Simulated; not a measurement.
## Band gap of MoS2/MoS2/MoS2 (multilayer of trigonal-prismatic sheets) from density functionals to GW

Wanted: a ladder of band gaps for MoS2/MoS2/MoS2 (multilayer of trigonal-prismatic sheets), from density functionals to G0W0.

Method: density functionals, hybrids and G0W0, plane waves, PAW.

## Step 1: The starting structure

The cell holds 9 atoms: 3 Mo and 6 S. Cell: a = 3.151 Å, b = 3.151 Å, c = 53.700 Å, α = 90.0°, β = 90.0°, γ = 120.0°. Regions: layer 1 (MoS2), 3 atoms (1 Mo and 2 S); layer 2 (MoS2), 3 atoms (1 Mo and 2 S); layer 3 (MoS2), 3 atoms (1 Mo and 2 S). Vacuum lies along c.

The structure was relaxed with PBE-D3(BJ). The runs that relaxed it are not among those shown. The default PAW set here is soft_2. Its files were made with PBE. The Coulomb interaction is cut off across the vacuum.

## Step 2: PBE on the 9×9×1 mesh

Levels along a band path and on the mesh show where this functional puts the band edges.

This step: DFT, PBE, plane waves, PAW.

The input, input.yaml:

```yaml
crystal:
  lattice:
    - [3.1509200992, 0.0, 0.0]
    - [-1.5754600496, 2.7287768512, 0.0]
    - [0.0, 0.0, 53.7]
  atoms:
    - { symbol: Mo, position: [0.3333333333, 0.6666666667, 0.3872916355] }
    - { symbol: S, position: [0.6666666667, 0.3333333333, 0.4164551226] }
    - { symbol: S, position: [0.6666666667, 0.3333333333, 0.3580969431] }
    - { symbol: Mo, position: [0.6666666667, 0.3333333333, 0.5] }
    - { symbol: S, position: [0.3333333333, 0.6666666667, 0.5291484204] }
    - { symbol: S, position: [0.3333333333, 0.6666666667, 0.4708515796] }
    - { symbol: Mo, position: [0.3333333333, 0.6666666667, 0.6127083645] }
    - { symbol: S, position: [0.6666666667, 0.3333333333, 0.6419030569] }
    - { symbol: S, position: [0.6666666667, 0.3333333333, 0.5835448774] }
  periodic: [true, true, false]
kpoints:
  mp_grid: { grid: [9, 9, 1] }
  band_path:
    path:
      - [0, 0, 0]
      - [0.5, 0, 0]
      - [0.3333333333333, 0.3333333333333, 0]
      - [0, 0, 0]
    npoints: 10
hamiltonian:
  xc: pbe
scf:
  occupations: { method: fermi_dirac, width: 0.02 }
  n_extra_bands: 7
output:
  eigenvalues: true
  write_density: true
  write_potential: true
  elf: true
  volumetric_format: npy
```

Command:

```bash
$ dft run input.yaml --threads 3 --pin off --max-ram 92160MiB --backend cuda --events-out ev --progress --plain --runs-dir out --devices 1 --max-vram 13GiB  # rebuilt from the run's record
```

Numbers of over 12 decimals in the logs are rounded to 6 here.

Log:

```text
scf.n_extra_bands = 7 over 39 filled bands (N_el = 78.0): the run solves 46 bands
GPUs: using 1 of 1 available (devices: 1).
Engine: dft, x86_64-unknown-linux-gnu
Pseudopotentials: kind: paw
Pseudopotential: Mo, paw, valence charge 14, recommended cutoff 420 eV (normal), Mo.paw
Pseudopotential: S, paw, valence charge 6, recommended cutoff 420 eV (normal), S.paw
Functional definition: PBE
  parameter kappa = 0.804
  parameter beta = 0.066725
  exchange = pbe_x(kappa = kappa, mu = beta*pi^2/3)
  correlation = pbe_c(beta = beta)
device memory: the entry about to start is reckoned to put 6.0 GiB on a device that reports 29.3 GiB free (of which the cap on the GPU budget leaves the run 13.0 GiB)
GPU FFT provider: cuFFT
GPU libraries: cuBLAS 13.8.2, cuFFT 12.4.0, cuSOLVER 12.3.4
Crystal: 9 atoms, lattice volume = 461.721 Å³
Basis set: ecut = 420 eV, 8939 PW (Γ)
Bands: 46, of which v1, the nominal top of the filled ones, is band 39 counted from 1 (38 counted from 0)
Symmetry: 12 space group operations
Space group: P-6m2 (ITA 187), of the structure as read, at distance tolerance 7.7e-5 Å
k-points: 12 of 81 (time reversal used)
Non-local potential: Mo, projectors of the file, l = 0: 3, l = 1: 2, l = 2: 2, l = 3: 1
Non-local potential: S, projectors of the file, l = 0: 2, l = 1: 2, l = 2: 2
PAW form: soft (Blöchl's): semilocal exchange-correlation on the pseudo side does not see the compensation charge
PAW one-centre angular grid: Mo, 590 points (default); XC on 64 Gauss nodes
PAW one-centre angular grid: S, 110 points (default); XC on 64 Gauss nodes
Initial density: superposition of atomic densities (neutral atoms: chi_scale 0, normalization atom), corrected by the library's trained network
Initial wavefunctions: pseudopotential atomic-orbital guess
GPU buffer pool allocated for 207360 grid points (all kernels)
GPU transforms: local potential and band sums: pruned to the plane-wave sphere, on 24×24×360
Functional: x = pbe(κ = 0.804, μ = 0.219515), c = pbe(β = 0.066725)
SCF iter   1: F=—  HF=-20288.267173 eV  |F-HF|=—  |Δ(HF+E_count)|=         —  Δρ=3.42e-3  dr2=1.12e-1  ethr=1.77e-3  ⟨swp⟩=11.8  Hψ=3563  notcnv=0
preconditioner: auto → Resta (q_TF=auto, 2.029 Å⁻¹)  ε∞=3.8  [insulator: Δε(μ)=1.031 eV  Ē_g=7.606 eV  σ=0.020 eV  W_gap=1.00  n_scr=34 (ndim 8)  ℏωp=12.7 eV  f_vac=0.650  D(μ)=0.00/eV (n_scr^D=0)  ε∞_Penn≈3.8  vacuum switching on, ρ_ref=4.2e-3 e/Å³]
SCF iter   2: F=—  HF=-20288.282069 eV  |F-HF|=—  |Δ(HF+E_count)|=   1.49e-2  Δρ=2.29e-3  dr2=7.39e-2  ethr=1.43e-4  ⟨swp⟩=4.4  Hψ=1376  notcnv=0  defer=15
SCF iter   3: F=—  HF=-20288.278445 eV  |F-HF|=—  |Δ(HF+E_count)|=   3.62e-3  Δρ=1.49e-3  dr2=3.10e-3  ethr=9.47e-5  ⟨swp⟩=3.9  Hψ=1092  notcnv=0  defer=13
SCF iter   4: F=—  HF=-20288.283658 eV  |F-HF|=—  |Δ(HF+E_count)|=   5.21e-3  Δρ=1.77e-4  dr2=3.40e-4  ethr=3.98e-6  ⟨swp⟩=3.8  Hψ=1512  notcnv=0  defer=13
SCF iter   5: F=—  HF=-20288.283637 eV  |F-HF|=—  |Δ(HF+E_count)|=   2.08e-5  Δρ=6.80e-5  dr2=2.72e-5  ethr=4.35e-7  ⟨swp⟩=3.2  Hψ=1110  notcnv=0  defer=13
SCF iter   6: F=—  HF=-20288.283806 eV  |F-HF|=—  |Δ(HF+E_count)|=   1.69e-4  Δρ=5.43e-5  dr2=3.70e-5  ethr=3.48e-8  ⟨swp⟩=4.1  Hψ=1480  notcnv=0  defer=13
SCF iter   7: F=—  HF=-20288.283803 eV  |F-HF|=—  |Δ(HF+E_count)|=   3.31e-6  Δρ=8.78e-6  dr2=7.86e-7  ethr=3.48e-8  ⟨swp⟩=2.2  Hψ=779  notcnv=0  defer=13
SCF iter   8: F=—  HF=-20288.283803 eV  |F-HF|=—  |Δ(HF+E_count)|=   8.10e-8  Δρ=5.50e-6  dr2=3.54e-7  ethr=1.01e-9  ⟨swp⟩=3.4  Hψ=1365  notcnv=0  defer=13
SCF iter   9: F=—  HF=-20288.283803 eV  |F-HF|=—  |Δ(HF+E_count)|=   1.34e-8  Δρ=4.63e-6  dr2=2.46e-7  ethr=4.53e-10  ⟨swp⟩=2.9  Hψ=1062  notcnv=0  defer=13
SCF iter  10: F=-20288.283803 eV  HF=-20288.283803 eV  |F-HF|=1.52e-9  |Δ(HF+E_count)|=   3.39e-8  Δρ=8.98e-7  dr2=4.81e-9  ethr=1.28e-10  ⟨swp⟩=9.9  Hψ=2122  notcnv=0
SCF 1 converged in 10 iterations: F = -20288.283803 eV  dr2 = 4.81e-9
[...]
device memory: the entry about to start is reckoned to put 4.2 GiB on a device that reports 29.2 GiB free (of which the cap on the GPU budget leaves the run 13.0 GiB)
NSCF: frozen V_eff on 31 k-points
WARN: The output density's exchange-correlation potential varies sharply where the density is thin. Do not read a vacuum level from v_tot or v_xc, or from such a field of the output density. On a cell that repeats whose density bears no net charge and no dipole along the vacuum's axis use v_es (v_loc + v_h of the components); under efield.dipole_correction with no amplitude use v_es + v_field, which holds any externa [...]
SCF converged after 10 iterations
Free energy (F): -20288.283803 eV
Harris-Foulkes:  -20288.283803 eV  (|F-HF|=1.52e-9)
Internal energy: -20288.283803 eV  (E = F + TS)
E sigma→0 (E₀):  -20288.283803 eV
Fermi energy:    -4.785039 eV
--- Per-component energies (eV) ---
  E_band       = -1729.167733
  E_kinetic    = 1970.670388
  E_local      = -489868.818494  (includes V_loc(G=0)·N_el)
  E_nonlocal   = 597.685929
  E_hartree    = 243623.992590
  E_xc         = -1136.583065
  E_vxc        = -1216.469230  (∫ρ·V_xc dr)
  E_paw        = -13204.739019  (= ΣΔE_a)
  E_vpaw       = -460.209952  (= ΣTr[D̂ρ^β])
  E_aug_tail   = 0.000121  (compensation charges beyond the density's cutoff)
  E_ewald      = 237729.507747
  E_smearing   = -0.000000  (= −TS)
  E_closure    = 0.000000  (closes the sum)
  Σ components = -20288.283803   (vs F -20288.283803, Δ=0.00e0)
--- Band table (eV; the first three rows and the last of 12) ---
  k-point 0: bands = [... 35 lower, -6.9552, -6.2681, -5.6311, -5.3007, -3.1159, -3.1159, -3.0956, -3.0956, ... 3 higher]
  k-point 1: bands = [... 35 lower, -6.6520, -6.2856, -5.8202, -5.6418, -3.3191, -3.2972, -3.2834, -3.2782, ... 3 higher]
  k-point 2: bands = [... 35 lower, -6.8764, -6.5850, -6.4900, -6.4851, -3.9278, -3.7032, -3.5432, -3.4415, ... 3 higher]
  k-point 11: bands = [... 35 lower, -8.0082, -6.0103, -5.9352, -5.8675, -4.1471, -4.1365, -4.1355, -3.3425, ... 3 higher]
```

The job ended after 11 s (1 × NVIDIA H100 80GB HBM3 (shared by 6 runs) with 3 threads of AMD EPYC 7R13 (Zen 3), shared host; peak memory 1.1 GiB; 21 s of CPU time).

This step gave:

| Quantity | Value |
| --- | --- |
| filled bands | 39 |
| gap | 1.005 eV |
| valence top at | Γ |
| conduction bottom at | k = (0.167, 0.167, 0.000) |
| least direct gap | 1.720 eV |
| cell height | 53.7 Å |
| thickness between outer atoms | 15.24 Å |
| ionisation potential (top face) | 5.301 eV |
| electron affinity (top face) | 4.296 eV |

Over mesh and path the gap is 1.005 eV, from k = Γ to k = (0.167, 0.167, 0.000). The least direct gap found is 1.720 eV, at k = (0.333, 0.333, 0.000). On the 9×9×1 mesh alone the same run gives 1.081 eV, so that mesh misses an edge of PBE: 1.081 − 1.005 = +0.076 eV. The program's warnings for this run: xc potential rough in thin density.

## Step 3: PBE+SOC on the 9×9×1 mesh

This run has two-component orbitals with spin-orbit coupling.

This step: DFT, PBE with spin-orbit coupling, plane waves, PAW.

Edit input.yaml of step 2 so:

```diff
@@ -20,7 +20,7 @@
     path:
-      - [0, 0, 0]
-      - [0.5, 0, 0]
-      - [0.3333333333333, 0.3333333333333, 0]
-      - [0, 0, 0]
-    npoints: 10
+      - [0.0, 0.0, 0.0]
+      - [0.5, 0.0, 0.0]
+      - [0.3333333333, 0.3333333333, 0.0]
+      - [0.1666666667, 0.1666666667, 0.0]
+    npoints: 1
 hamiltonian:
@@ -29,3 +29,6 @@
   occupations: { method: fermi_dirac, width: 0.02 }
-  n_extra_bands: 7
+  n_extra_bands: 14
+magnetization:
+  noncollinear: true
+  spin_orbit: true
 output:
```

Log:

```text
[...]
GPUs: using 1 of 1 available (devices: 1).
[...]
non-collinear run that drives no moment, with spin-orbit: no starting moment large enough to seed its density (crystal.atoms[].spin), no starting occupations that ask for one, no magnetisation constraint and no magnetic field, so the semilocal B_xc is pinned to zero
[...]
GPU FFT provider: cuFFT
GPU libraries: cuBLAS 13.8.2, cuFFT 12.4.0, cuSOLVER 12.3.4
Crystal: 9 atoms, lattice volume = 461.721 Å³
Basis set: ecut = 420 eV, 8939 PW (Γ)
Bands: 92, of which v1, the nominal top of the filled ones, is band 78 counted from 1 (77 counted from 0)
Symmetry: 12 space group operations + 12 with time reversal
[...]
k-points: 12 of 81 (time reversal used)
Projection manifold: j_resolved (fully-relativistic pseudo-atomic orbitals)
[...]
GPU buffer pool allocated for 207360 grid points (all kernels)
[...]
site 4: m = (+0.0000, +0.0000, +0.0000) μB, |m| = 0.0000 μB  (R = 0.99 Å)
  site 5: m = (+0.0000, +0.0000, +0.0000) μB, |m| = 0.0000 μB  (R = 0.99 Å)
  site 6: m = (+0.0000, +0.0000, +0.0000) μB, |m| = 0.0000 μB  (R = 0.99 Å)
  site 7: m = (+0.0000, +0.0000, +0.0000) μB, |m| = 0.0000 μB  (R = 0.99 Å)
  site 8: m = (+0.0000, +0.0000, +0.0000) μB, |m| = 0.0000 μB  (R = 0.99 Å)
Free energy (F): -20291.819252 eV
[...]
Internal energy: -20291.819252 eV  (E = F + TS)
E sigma→0 (E₀):  -20291.819252 eV
Fermi energy:    -4.783961 eV
[...]
--- Band table (eV; the first three rows and the last of 12) ---
  k-point 0: bands = [... 74 lower, -5.6277, -5.6277, -5.2967, -5.2967, -3.1571, -3.1571, -3.1355, -3.1355, ... 10 higher]
  k-point 1: bands = [... 74 lower, -5.8177, -5.8177, -5.6386, -5.6386, -3.3359, -3.3359, -3.3063, -3.3063, ... 10 higher]
  k-point 2: bands = [... 74 lower, -6.4875, -6.4875, -6.4818, -6.4818, -3.9292, -3.9292, -3.7066, -3.7066, ... 10 higher]
  k-point 11: bands = [... 74 lower, -6.0064, -5.8609, -5.8434, -5.8275, -4.1501, -4.1483, -4.1394, -4.1385, ... 10 higher]
[key lines of the parts left out:]
SCF converged after 13 iterations
Magnetization: |M| = 0.0000 μB,  M = (+0.0000, +0.0000, +0.0000) μB
```

It took 8.6 s on 1 × NVIDIA H100 80GB HBM3 (shared by 6 runs) with 3 threads; peak memory 1.4 GiB; 14 s of CPU time.

This step gave:

```
gap                             : 0.9974 eV
valence top at                  : Γ
conduction bottom at            : k = (0.167, 0.167, 0.000)
least direct gap                : 1.677 eV
cell height                     : 53.7 Å
thickness between outer atoms   : 15.24 Å
ionisation potential (top face) : 5.297 eV
electron affinity (top face)    : 4.299 eV
```

Over mesh and listed points the gap is 0.997 eV, from k = Γ to k = (0.167, 0.167, 0.000). The least direct gap found is 1.677 eV, at k = (0.333, 0.333, 0.000). On the 9×9×1 mesh alone the same run gives 1.074 eV, so that mesh misses an edge of PBE+SOC: 1.074 − 0.997 = +0.077 eV. PBE+SOC against PBE: 0.997 − 1.005 = −0.008 eV, with the same mesh, set of files (read in its fully relativistic form for the spin-orbit run) and cutoff, and both edges at the same k points. The spin-orbit run sees mesh and listed points alone, so its gap is an upper bound: the coupling can move an edge off these points, the more so as this crystal has no centre of inversion, and the change over the zone, its sign included where it is small, is not known. The program's warnings for this run: xc potential rough in thin density.

## Step 4: HSE06 on the 9×9×1 mesh

HSE06 mixes in a quarter of exact exchange at short range.

This step: DFT, HSE06, plane waves, PAW.

Edit input.yaml of step 3 so:

```diff
@@ -26,9 +26,6 @@
 hamiltonian:
-  xc: pbe
+  xc: hse06
 scf:
-  occupations: { method: fermi_dirac, width: 0.02 }
-  n_extra_bands: 14
-magnetization:
-  noncollinear: true
-  spin_orbit: true
+  occupations: { method: fixed }
+  n_extra_bands: 7
 output:
```

Log:

```text
[...]
GPUs: using 1 of 1 available (devices: 1).
[...]
davidson cushion auto → on  (no smearing: the cushion is to keep the highest requested band from converging to the state above it; pin scf.eigensolver.cushion to override)
[...]
GPU FFT provider: cuFFT
GPU libraries: cuBLAS 13.8.2, cuFFT 12.4.0, cuSOLVER 12.3.4
Crystal: 9 atoms, lattice volume = 461.721 Å³
Basis set: ecut = 420 eV, 8939 PW (Γ)
[...]
k-point 0: bands = [... 35 lower, -7.6324, -6.7875, -6.1115, -5.7334, -2.8132, -2.8132, -2.7937, -2.7937, ... 3 higher]
  k-point 1: bands = [... 35 lower, -7.2908, -6.8195, -6.3267, -6.1071, -3.0662, -3.0274, -2.9850, -2.9846, ... 3 higher]
  k-point 2: bands = [... 35 lower, -7.5525, -7.1581, -7.0542, -7.0377, -3.7393, -3.4956, -3.3327, -3.2197, ... 3 higher]
  k-point 11: bands = [... 35 lower, -8.8295, -6.4391, -6.3595, -6.2866, -4.0991, -4.0871, -4.0861, -3.0382, ... 3 higher]
  the weakly bound empty levels are not read free of the cell's end (exact_exchange)
[key lines of the parts left out:]
Free energy (F): -20297.365501 eV
Fermi energy:    -5.733399 eV
```

The job ended after 1.7 min (1 × NVIDIA H100 80GB HBM3 (shared by 6 runs) with 3 threads; peak memory 2.4 GiB).

This step gave:

```yaml
gap: 1.580 eV
valence_top_at: Γ
conduction_bottom_at: k = (0.167, 0.167, 0.000)
least_direct_gap: 2.188 eV
ionisation_potential_top_face: 5.733 eV
electron_affinity_top_face: 4.154 eV
exact_exchange_fraction: 0.25
```

Over mesh and listed points the gap is 1.580 eV, from k = Γ to k = (0.167, 0.167, 0.000). The least direct gap found is 2.188 eV, at k = (0.333, 0.333, 0.000). On the 9×9×1 mesh alone the same run gives 1.634 eV, so that mesh misses an edge of HSE06: 1.634 − 1.580 = +0.054 eV. HSE06 against PBE: 1.580 − 1.005 = +0.575 eV, with the same mesh, files and cutoff, and both edges at the same k points. The program's warnings for this run: xc potential rough in thin density.

(Part 1 of 2 ends here.)

[Paths, hosts, dates, memory and timing lines, banners, echoed tables and standing remarks are left out of the program output.]

[Logs are printed without paths, hosts, clocks, repeated set-up lines and the standing remarks that a program may print on its own settings, such as how far it seeks lower states.]

[Runs of the session that timed out or met a known fault of the program may be left out.]

[Cells called generated may have been cut or substituted from an entry of the Crystallography Open Database or the Materials Project.]

[Hosts, paths, dates, database ids (printed as entryN), source tags and the programs' standing remarks are cut or masked in the printed files.]
